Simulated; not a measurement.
Computed results, one entry a study.

### Surface bands of Ge(111)-(1x1)-Au, H3 site, H below

The cell holds 12 atoms: 1 H, 10 Ge and 1 Au. Its edges and angles: a = 4.002 Å, b = 4.002 Å, c = 34.888 Å, α = 90.0°, β = 90.0°, γ = 120.0°. Vacuum lies along c.

```xyz
12
Lattice="4.0022 0.0000 0.0000 -2.0011 3.4660 0.0000 0.0000 0.0000 34.8882" Properties=species:S:1:pos:R:3
H     0.0000    0.0000    8.9427
Ge    0.0000    0.0000   10.5000
Ge    2.0011    1.1553   11.3170
Ge    2.0011    1.1553   13.7678
Ge    0.0000    2.3107   14.5848
Ge    0.0000    2.3107   17.0739
Ge    0.0000    0.0000   17.9395
Ge    0.0000    0.0000   20.4298
Ge    2.0011    1.1553   21.3112
Ge    2.0011    1.1553   23.8281
Ge    0.0000    2.3107   25.0584
Au    0.0000    0.0000   26.3276
```

| Item | Value |
| --- | --- |
| method | plane-wave DFT, PBE, built-in PAW (and 2 further levels or steps) |
| program | unnamed code |
| settings of one run | cutoff 420 eV, 12×12×1 k-mesh, smearing width 0.05 eV, surface Ge(111)-(1x1)-Au, H3 site, H below, PAW set soft 2 |
| cost | 5 runs, 18 min in all on 8 threads of Arm Neoverse V2, shared host (the runs of this entry) |
| notes | The program’s warnings: xc potential rough in thin density. The in-plane lattice is held at a typed value, so part of the relaxation answers the strain against the functional’s own lattice constant. Image-potential states are missing at this level, since the potential falls off too fast in the vacuum. |
| work function, upper face | 4.80 eV |
| work function, lower face | 4.37 eV |
| largest split over 2k that stays linear in k | 0.167 eV Å |
| surface-weighted level nearest the Fermi level at K | -0.508 eV |
| surface-weighted level nearest the Fermi level at M | -1.41 eV |

3 levels at the symmetry points, from 3 eV under the Fermi level to 2.0 eV over it, pass the bound for weight on the outer layers; the nearest lies at -0.51 eV at K. Levels are listed where the outer two layers of both faces together hold 0.3 more of the projected weight than an even spread would give them (0.9 at most); these levels are without spin-orbit coupling; free-electron-like surface states are only partly caught by such projections, and levels that are merely confined by the slab can pass too.

[Logs are printed without paths, hosts, clocks, repeated set-up lines and the standing remarks that a program may print on its own settings, such as how far it seeks lower states.]

[Hosts, paths, dates, database ids (printed as entryN), source tags and the programs' standing remarks are cut or masked in the printed files.]

[Maps of the electrostatic potential energy from the program leave out the sawtooth potential of an applied field or a dipole correction, so their vacuum need not be flat; planar profiles and work functions include it.]
